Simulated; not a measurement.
# Relaxing random rock-salt alloy of LiF and LiH (64 atoms)

Aim: bring random rock-salt alloy of LiF and LiH (64 atoms) to a nearby minimum of the energy and see what moves.

Program: an electronic-structure code. Level of theory: Kohn-Sham DFT, r2SCAN, PAW (set soft_2), plane waves. Results are calculated unless marked as measured.

This is a report of a sequence of runs, with most program output left out.

### Step 1. Starting point

The cell holds 64 atoms: 32 Li, 28 H and 4 F. Its edges and angles: a = 8.152 Å, b = 8.152 Å, c = 8.152 Å, α = 90.0°, β = 90.0°, γ = 90.0°. It derives from LiF (rock-salt) and LiH, repeated 2×2×2. Rock-salt LiF, 2 x 2 x 2 conventional cells, 28 of 32 F sites given to H at random (x = 0.875), lattice by Vegard's rule (a = 4.076 Å); not relaxed, displaced by a Gaussian of 0.02 Å.

Before any run, some limits are plain. The host structure and its lattice constant were typed by rule, without a check against the phase diagram. Sampling is at Γ alone, for a cell whose shortest periodic width is 8 Å.

### Step 2. Single point at the start

The forces at the start show how far the geometry lies from a minimum of this functional.

Input file input.yaml:

```yaml
crystal:
  lattice:
    - [8.152, 0.0, 0.0]
    - [0.0, 8.152, 0.0]
    - [0.0, 0.0, 8.152]
  atoms:
    - { symbol: Li, position: [0.99941, 0.00189, 0.99933] }
    - { symbol: H, position: [0.24761, 0.99982, 0.99748] }
    - { symbol: Li, position: [0.00057, 0.24557, 0.24974] }
    - { symbol: F, position: [0.2468, 0.24986, 0.24851] }
    - { symbol: Li, position: [0.2507, 0.0014, 0.24705] }
    - { symbol: H, position: [0.99766, 0.99888, 0.25477] }
    - { symbol: Li, position: [0.25313, 0.24827, 0.99545] }
    - { symbol: H, position: [0.99767, 0.25236, 0.00042] }
[... 52 atom lines left out ...]
    - { symbol: Li, position: [0.74949, 0.50095, 0.75065] }
    - { symbol: H, position: [0.50148, 0.49843, 0.74865] }
    - { symbol: Li, position: [0.74674, 0.75371, 0.50105] }
    - { symbol: H, position: [0.50025, 0.74914, 0.50082] }
kpoints:
  mp_grid: { grid: [1, 1, 1] }
hamiltonian:
  xc: r2scan
scf:
  occupations: { method: fixed }
output:
  forces: true
  stress: true
  populations: true
  dos:
    method: { smearing: { sigma: 0.15 } }
    de: 0.1
    projected: { site_lists: { F: [F], H: [H], Li: [Li] } }
  eigenvalues: true
```

The run is started by

```sh
> dft run input.yaml --threads 4 --pin off --max-ram 8192MiB --backend cpu --events-out ev --progress --plain --runs-dir out
```

The job ended after 17 s (4 threads of Arm Neoverse V2, shared host; peak memory 1.3 GiB; 42 s of CPU time).

Read from the output:

| Item | Value |
| --- | --- |
| free energy | -10287.4171 eV |
| free energy per atom | -160.7409 eV/atom |
| SCF cycles | 8 |
| pressure | -0.8992 GPa |
| r.m.s. force component | 0.07238 eV/Å |
| longest force | 0.2224 eV/Å |
| Fermi energy | 0.7396 eV |
| gap (highest filled to lowest empty level) | 4.134 eV |
| spilling of the projection | 0.007449 |

The r.m.s. force component of 0.072 eV/Å and the pressure of -0.90 GPa set the starting point.

Length of the force by element:

| element | coordination | atoms | mean length of the force (eV/Å) | spread | least | most |
| --- | --- | --- | --- | --- | --- | --- |
| F | all | 4 | 0.0994 | 0.0317 | 0.0569 | 0.144 |
| H | all | 28 | 0.107 | 0.038 | 0.0294 | 0.161 |
| Li | all | 32 | 0.128 | 0.0496 | 0.0283 | 0.222 |

### Step 3. Cell and atoms relaxed

Cell and atoms are freed together, to release stress as well as forces.

input.yaml, the sections that differ from step 2:

```yaml
output:
  forces: true
relax:
  f_tol: 0.05
  max_steps: 200
  cell: {}
# crystal, kpoints, hamiltonian, scf: as in step 2
```

Elapsed: 43 s, on 4 threads; peak memory 1.3 GiB.

The steps of the relaxation:

| step | energy less that of the first step (eV) | largest force component (eV/Å) | pressure (GPa) | volume (Å³) |
| --- | --- | --- | --- | --- |
| 1 | 0.0000 | 0.1690 | -0.90 | 541.74 |
| 2 | 0.1197 | 0.4750 | -0.15 | 530.85 |
| 3 | -0.1644 | 0.0159 | 0.05 | 528.50 |
| 4 | -0.1649 | 0.0022 | 0.00 | 529.07 |
| 5* | -0.1633 | 0.0022 | 0.00 | 529.07 |

Relaxation steps marked * repeat the geometry before them on a plane-wave basis chosen anew for their cell, so energy and pressure can jump there. Relaxation step 2 was tried and not accepted.

| cell as run | before | after | change |
| --- | --- | --- | --- |
| a (Å) | 8.152 | 8.099 | -0.7 % |
| b (Å) | 8.152 | 8.066 | -1.1 % |
| c (Å) | 8.152 | 8.099 | -0.6 % |
| β (°) | 90.00 | 89.93 | -0.1 % |
| volume (Å³/atom) | 8.46 | 8.27 | -2.3 % |

The atoms that moved most (Å, as changes of fractional coordinates times the final cell):

| atom | dx | dy | dz | length |
| --- | --- | --- | --- | --- |
| Li47 | 0.062 | 0.037 | -0.003 | 0.072 |
| Li15 | -0.023 | 0.005 | -0.054 | 0.059 |
| Li39 | -0.054 | 0.012 | -0.018 | 0.058 |
| Li45 | 0.016 | -0.033 | -0.040 | 0.055 |
| Li17 | -0.029 | -0.045 | 0.012 | 0.055 |
| Li7 | -0.020 | 0.013 | 0.048 | 0.053 |
| Li11 | 0.044 | 0.009 | 0.025 | 0.052 |
| H22 | 0.047 | -0.016 | -0.007 | 0.050 |

The relaxation changed the energy by -2.55 meV/atom, and atoms moved by 0.035 Å r.m.s., 0.072 Å at most.

### Step 4. Local order after relaxation

Density 1.02 g/cm³, 8.267 Å³ an atom.

g(r), total and by pair (bins of 0.2 Å):

| r (Å) | total | Li-Li | Li-H | Li-F | H-H | H-F | F-F |
| --- | --- | --- | --- | --- | --- | --- | --- |
| 2.00 | 4.82 | 0.00 | 9.65 | 9.65 | 0.00 | 0.00 | 0.00 |
| 2.20 | 0.00 | 0.00 | 0.00 | 0.00 | 0.00 | 0.00 | 0.00 |
| 2.40 | 0.00 | 0.00 | 0.00 | 0.00 | 0.00 | 0.00 | 0.00 |
| 2.60 | 0.00 | 0.00 | 0.00 | 0.00 | 0.00 | 0.00 | 0.00 |
| 2.80 | 4.79 | 9.60 | 0.00 | 0.00 | 9.50 | 10.05 | 6.35 |
| 3.00 | 0.00 | 0.00 | 0.00 | 0.00 | 0.00 | 0.00 | 0.00 |
| 3.20 | 0.00 | 0.00 | 0.00 | 0.00 | 0.00 | 0.00 | 0.00 |
| 3.40 | 0.86 | 0.00 | 1.71 | 1.77 | 0.00 | 0.00 | 0.00 |
| 3.60 | 1.28 | 0.00 | 2.57 | 2.52 | 0.00 | 0.00 | 0.00 |
| 3.80 | 0.00 | 0.00 | 0.00 | 0.00 | 0.00 | 0.00 | 0.00 |
| 4.00 | 1.21 | 2.42 | 0.00 | 0.00 | 2.37 | 2.77 | 0.00 |
| 4.20 | 0.00 | 0.00 | 0.00 | 0.00 | 0.00 | 0.00 | 0.00 |
| 4.40 | 0.10 | 0.00 | 0.22 | 0.00 | 0.00 | 0.00 | 0.00 |
| 4.60 | 3.76 | 0.00 | 7.50 | 7.70 | 0.00 | 0.00 | 0.00 |
| 4.80 | 0.00 | 0.00 | 0.00 | 0.00 | 0.00 | 0.00 | 0.00 |
| 5.00 | 3.21 | 6.45 | 0.00 | 0.00 | 6.40 | 6.75 | 4.34 |
| 5.20 | 0.00 | 0.00 | 0.00 | 0.00 | 0.00 | 0.00 | 0.00 |
| 5.40 | 0.00 | 0.00 | 0.00 | 0.00 | 0.00 | 0.00 | 0.00 |
| 5.60 | 0.03 | 0.10 | 0.00 | 0.00 | 0.00 | 0.00 | 0.00 |
| 5.80 | 1.18 | 2.31 | 0.00 | 0.00 | 2.42 | 2.29 | 3.21 |
| 6.00 | 2.67 | 0.00 | 5.35 | 5.35 | 0.00 | 0.00 | 0.00 |
| 6.20 | 0.00 | 0.00 | 0.00 | 0.00 | 0.00 | 0.00 | 0.00 |
| 6.40 | 1.93 | 3.86 | 0.00 | 0.00 | 3.83 | 4.04 | 2.55 |
| 6.60 | 0.52 | 0.00 | 1.05 | 0.89 | 0.00 | 0.00 | 0.00 |
| 6.80 | 1.24 | 0.00 | 2.45 | 2.62 | 0.00 | 0.00 | 0.00 |
| 7.00 | 0.54 | 1.07 | 0.00 | 0.00 | 1.14 | 0.61 | 4.26 |
| 7.20 | 1.17 | 0.00 | 2.28 | 2.73 | 0.00 | 0.00 | 0.00 |
| 7.40 | 0.32 | 0.00 | 0.69 | 0.24 | 0.00 | 0.00 | 0.00 |

### Step 5. Single point at the relaxed geometry

The electronic structure is read at the final geometry, in a run of its own.

Input file input.yaml:

```yaml
crystal:
  lattice:
    - [8.09858, -6.0e-05, 0.00463]
    - [-6.0e-05, 8.066, -3.0e-05]
    - [0.00463, -3.0e-05, 8.09927]
  atoms:
    - { symbol: Li, position: [0.99927, 0.00091, 0.99934] }
    - { symbol: H, position: [0.24977, 0.00081, 0.99977] }
    - { symbol: Li, position: [0.00128, 0.24985, 0.25076] }
    - { symbol: F, position: [0.24948, 0.24982, 0.24955] }
    [... 54 atom lines left out ...]
    - { symbol: Li, position: [0.50052, 0.74984, 0.7493] }
    - { symbol: F, position: [0.74943, 0.74983, 0.74957] }
    - { symbol: Li, position: [0.74949, 0.50079, 0.74961] }
    - { symbol: H, position: [0.49968, 0.49972, 0.74983] }
    - { symbol: Li, position: [0.74923, 0.74991, 0.50062] }
    - { symbol: H, position: [0.49956, 0.74981, 0.4997] }
kpoints:
  mp_grid: { grid: [1, 1, 1] }
hamiltonian:
  xc: r2scan
scf:
  occupations: { method: fixed }
output:
  forces: true
  stress: true
  populations: intrinsic
  dos:
    method: { smearing: { sigma: 0.15 } }
    de: 0.1
    projected: { site_lists: { F: [F], H: [H], Li: [Li] } }
  eigenvalues: true
  write_density: true
  write_potential: true
  volumetric_format: npy
```

The job ended after 19 s (4 threads; peak memory 1.3 GiB; 46 s of CPU time).

Numbers from this run:

- free energy: -10287.5804 eV
- free energy per atom: -160.7434 eV/atom
- SCF cycles: 8
- pressure: 0.004054 GPa
- r.m.s. force component: 0.00047 eV/Å
- longest force: 0.00269 eV/Å
- Fermi energy: 0.8372 eV
- gap (highest filled to lowest empty level): 4.166 eV

Intrinsic-atomic-orbital charges by element:

| element | coordination | atoms | mean charge (e) | spread | least | most |
| --- | --- | --- | --- | --- | --- | --- |
| F | all | 4 | -0.836 | 0.0025 | -0.840 | -0.833 |
| H | all | 28 | -0.615 | 0.0053 | -0.628 | -0.611 |
| Li | all | 32 | 0.643 | 0.0213 | 0.618 | 0.684 |

Density of states as counts of states in windows of 1 eV (from the Fermi level), total and the larger projections:

| from (eV) | to (eV) | total | H s | Li s | F p |
| --- | --- | --- | --- | --- | --- |
| -18 | -7 | 0.0 | 0.0 | 0.0 | 0.0 |
| -7 | -6 | 0.4 | 0.0 | 0.0 | 0.3 |
| -6 | -5 | 23.1 | 1.5 | 2.4 | 18.9 |
| -5 | -4 | 2.6 | 0.2 | 0.3 | 2.0 |
| -4 | -3 | 11.4 | 5.9 | 4.1 | 1.2 |
| -3 | -2 | 24.3 | 19.7 | 3.3 | 0.8 |
| -2 | -1 | 3.7 | 3.2 | 0.3 | 0.0 |
| -1 | 0 | 12.6 | 11.8 | 0.6 | 0.0 |
| 0 | 1 | 1.9 | 1.8 | 0.1 | 0.0 |
| 1 | 3 | 0.0 | 0.0 | 0.0 | 0.0 |
| 3 | 4 | 0.1 | 0.0 | 0.0 | 0.0 |
| 4 | 5 | 5.9 | 0.0 | 0.3 | 0.0 |

With fixed occupations the program's Fermi level is the highest filled level; weight inside the gap is the broadening of levels at its edges.

Between -26 and -18 eV lie 8 more states.

The stored curve holds about 88 of the 152 electrons; the rest, give or take the few that broadening carries across the Fermi level, lie in deeper levels below its range.

The levels nearest the highest filled one (over half full), pooled over k-points and spins:

| level less the highest filled one (eV) | occupation |
| --- | --- |
| -0.562 | 2 |
| -0.207 | 2 |
| -0.178 | 2 |
| -0.177 | 2 |
| -0.111 | 2 |
| 0 | 2 |
| 4.17 | 0 |
| 4.20 | 0 |
| 4.27 | 0 |
| 5.57 | 0 |
| 5.64 | 0 |
| 5.81 | 0 |

Valence density in the ac plane at fractional y = 0.250, with atoms of Li and F and H within 0.2 Å of it. It is the smooth field of the valence electrons, not physical close to the nuclei.

Values in units of 1e0 e/Å³, 12 rows by 16 columns, each cell a mean:
```
0.6 0.2 0.1 1.0 1.9 0.2 0.4 3.2 4.6 0.9 0.1 1.2 1.9 0.2 0.1 0.4
0.1 0.1 0.1 0.1 0.2 0.1 0.1 0.2 0.3 0.1 0.1 0.1 0.2 0.1 0.1 0.1
3.6 0.3 0.2 0.6 0.9 0.3 0.1 2.2 3.8 0.3 0.2 0.6 0.9 0.3 0.1 2.0
2.2 0.2 0.1 0.5 0.6 0.2 0.1 1.1 1.9 0.2 0.1 0.5 0.6 0.2 0.1 1.2
0.5 0.2 0.1 0.1 0.1 0.1 0.1 0.1 0.2 0.1 0.1 0.1 0.1 0.1 0.1 0.4
7.3 1.5 0.2 2.1 3.5 0.3 0.2 0.6 0.9 0.3 0.1 2.0 3.8 0.4 0.6 4.8
4.7 1.0 0.1 1.3 2.1 0.2 0.1 0.5 0.6 0.2 0.1 1.1 2.1 0.2 0.4 3.1
0.3 0.1 0.1 0.4 0.6 0.2 0.1 0.1 0.1 0.1 0.1 0.1 0.2 0.1 0.1 0.2
3.9 0.4 0.6 4.9 7.3 1.4 0.2 2.2 3.6 0.2 0.2 0.6 0.9 0.3 0.1 2.0
2.0 0.2 0.4 3.1 4.7 1.0 0.1 1.3 2.1 0.1 0.1 0.5 0.6 0.2 0.1 1.0
0.2 0.1 0.1 0.2 0.3 0.1 0.1 0.4 0.6 0.2 0.1 0.1 0.1 0.1 0.1 0.1
0.9 0.3 0.1 2.1 4.0 0.4 0.5 5.0 7.3 1.3 0.2 2.3 3.6 0.3 0.2 0.6
```
Columns run along a (8.1 Å), rows up along c (8.1 Å). Atoms in or near the plane, at fractional coordinates: Li at (0.00, 0.25), F at (0.25, 0.25), Li at (0.25, 0.00), H at (0.00, 0.00), Li at (0.00, 0.75), H at (0.25, 0.75), Li at (0.25, 0.50), F at (0.00, 0.50), Li at (0.50, 0.25), H at (0.75, 0.25), Li at (0.75, 0.00), F at (0.50, 0.00), Li at (0.50, 0.75), H at (0.75, 0.75) and more.

Electrostatic potential energy in the ac plane at fractional y = 0.250, with atoms of Li and F and H within 0.2 Å of it. With pseudopotentials it is smooth inside the atoms' cores, unlike the true potential.

Ten even steps from '_' (-38 eV) to '@' (4 eV), each cell a mean:
```
==%%@@@@**--::**@@@@--____**@@##==::==%%@@@@**
@@@@@@@@%%####%%@@@@%%++**@@@@@@##**##@@@@@@@@
@@@@@@@@@@@@@@@@@@@@@@@@@@@@@@@@@@@@@@@@@@@@@@
##%%@@@@@@@@@@@@@@@@%%####@@@@@@@@@@@@@@@@@@%%
--++%%@@@@****@@@@%%++----##@@@@%%++%%@@@@##==
__==%%@@@@....%%@@%%==..::**@@@@++__++@@@@**::
--++%%@@@@****@@@@%%**--==##@@@@%%++%%@@@@##==
##%%@@@@@@@@@@@@@@@@%%##%%@@@@@@@@@@@@@@@@@@##
@@@@@@@@@@@@@@@@@@@@@@@@@@@@@@@@@@@@@@@@@@@@@@
++%%@@@@%%****%%@@@@@@@@@@@@@@@@##**##@@@@@@**
__::%%@@**::::**@@@@%%==++@@@@%%==::--##@@**__
__..%%%%++....++@@@@##..==@@@@##--..--##@@++__
..++@@@@##====##@@@@@@##%%@@@@%%**==++%%@@%%--
%%@@@@@@@@%%%%@@@@@@@@@@@@@@@@@@%%%%%%@@@@@@@@
%%@@@@@@@@@@@@@@@@@@@@@@@@@@@@@@@@@@@@@@@@@@@@
++##@@@@%%----##@@@@##++**%%@@@@@@%%@@@@@@%%**
..==%%@@--____--@@%%==..::**@@@@**..**@@@@##::
..==%%@@--____--@@%%==..::**@@@@**..**@@@@##--
++##@@@@%%----%%@@@@##++**%%@@@@@@@@@@@@@@%%**
@@@@@@@@@@@@@@@@@@@@@@%%@@@@@@@@@@@@@@@@@@@@@@
@@@@@@@@@@%%%%@@@@@@@@%%%%@@@@@@%%%%%%@@@@@@@@
##@@@@@@##====##@@@@++..::%%@@%%++==++%%@@@@%%
__##@@@@++....++%%%%..____++@@##--__--##@@@@==
```
Columns run along a (8.1 Å; values clipped at the 3rd and 97th percentile), rows up along c (8.1 Å). Atoms in or near the plane, at fractional coordinates: Li at (0.00, 0.25), F at (0.25, 0.25), Li at (0.25, 0.00), H at (0.00, 0.00), Li at (0.00, 0.75), H at (0.25, 0.75), Li at (0.25, 0.50), F at (0.00, 0.50), Li at (0.50, 0.25), H at (0.75, 0.25), Li at (0.75, 0.00), F at (0.50, 0.00), Li at (0.50, 0.75), H at (0.75, 0.75) and more.

Mean intrinsic-atomic-orbital charges: F -0.84, H -0.62, Li +0.64 e.

The surroundings of H34, picked at random, nearest first, numbered as they follow in the input and with coordinates relative to it.

| atom | x | y | z | distance (Å) | intrinsic-atomic-orbital charge (e) |
| --- | --- | --- | --- | --- | --- |
| H34 | 0.00 | 0.00 | 0.00 | 0.00 | -0.61 |
| Li39 | -0.01 | 2.02 | 0.00 | 2.02 | 0.65 |
| Li55 | 0.00 | -2.02 | -0.01 | 2.02 | 0.65 |
| Li33 | -2.02 | 0.01 | 0.00 | 2.02 | 0.65 |
| Li45 | 0.00 | -0.01 | -2.02 | 2.02 | 0.65 |
| Li1 | 2.03 | 0.01 | 0.00 | 2.03 | 0.62 |
| Li37 | 0.00 | 0.01 | 2.03 | 2.03 | 0.62 |
| H8 | 2.02 | 2.02 | 0.00 | 2.85 | -0.63 |
| H44 | 0.00 | 2.02 | -2.02 | 2.86 | -0.62 |
| F40 | -2.02 | 2.02 | 0.00 | 2.86 | -0.84 |
| F60 | 0.00 | -2.02 | -2.02 | 2.86 | -0.84 |
| H56 | -2.02 | -2.02 | 0.00 | 2.86 | -0.62 |
| H36 | 0.00 | 2.02 | 2.03 | 2.86 | -0.62 |

### Step 6. With basis.ecutrho_ratio = 4

Changed here: basis.ecutrho_ratio = 4.

input.yaml, the sections that differ from step 5:

```yaml
crystal:
  lattice:
    - [8.152, 0.0, 0.0]
    - [0.0, 8.152, 0.0]
    - [0.0, 0.0, 8.152]
  atoms:
    [... the 64 atom lines of step 2 ...]
output:
  forces: true
  stress: true
  populations: intrinsic
  dos:
    method: { smearing: { sigma: 0.15 } }
    de: 0.1
    projected: { site_lists: { F: [F], H: [H], Li: [Li] } }
  eigenvalues: true
basis:
  ecutrho_ratio: 4
# kpoints, hamiltonian, scf: as in step 5
```

The job ended after 20 s (4 threads; peak memory 1.3 GiB).

Geometry and reference: those of the single point at the start.

Forces differ from those of the single point at the start by 0 meV/Å r.m.s., 0 % of their size. It took 1.1 times the reference's time (shared host, so rough). The change had no effect here: energy, forces and cycles are those of the reference.

### Step 7. Summary of results

```
energy change in the relaxation                  : -2.551 meV/atom
r.m.s. displacement                              : 0.035 Å
largest displacement                             : 0.072 Å
free energy per atom                             : -160.7434 eV/atom
density                                          : 1.024 g/cm³
pressure                                         : 0.004054 GPa
r.m.s. force component                           : 0.00047 eV/Å
gap (highest filled to lowest empty level) : 4.166 eV
wall time of the 4 DFT runs                      : 98 s
```

Relaxation lowers the energy by 2.55 meV/atom and moves atoms by 0.035 Å r.m.s.; the r.m.s. force component goes from 0.072 to 4.7e-4 eV/Å, the pressure goes from -0.90 to 0.0041 GPa, and the gap from 4.13 to 4.17 eV. Displacements are taken in the final cell, so they leave out its strain. The r.m.s. move is of the size of the random displacements put into the start (0.035 Å r.m.s. in three dimensions). The cell shrank by 2.3 % in volume. First to last step the energy falls by 0.163 eV, across changes of basis; the largest move, 0.07 Å, is that of Li47. Judged within 0.08 Å, the space group went from Pm to Cmmm. Filled and empty levels are parted by 4.17 eV at Γ alone; the mesh holds the band edges only if they fold onto it, so the gap at this level can be narrower or closed, while semilocal functionals tend to narrow gaps against experiment.

[Logs are printed without paths, hosts, clocks, repeated set-up lines and the standing remarks that a program may print on its own settings, such as how far it seeks lower states.]

[Hosts, paths, dates, database ids (printed as entryN), source tags and the programs' standing remarks are cut or masked in the printed files.]
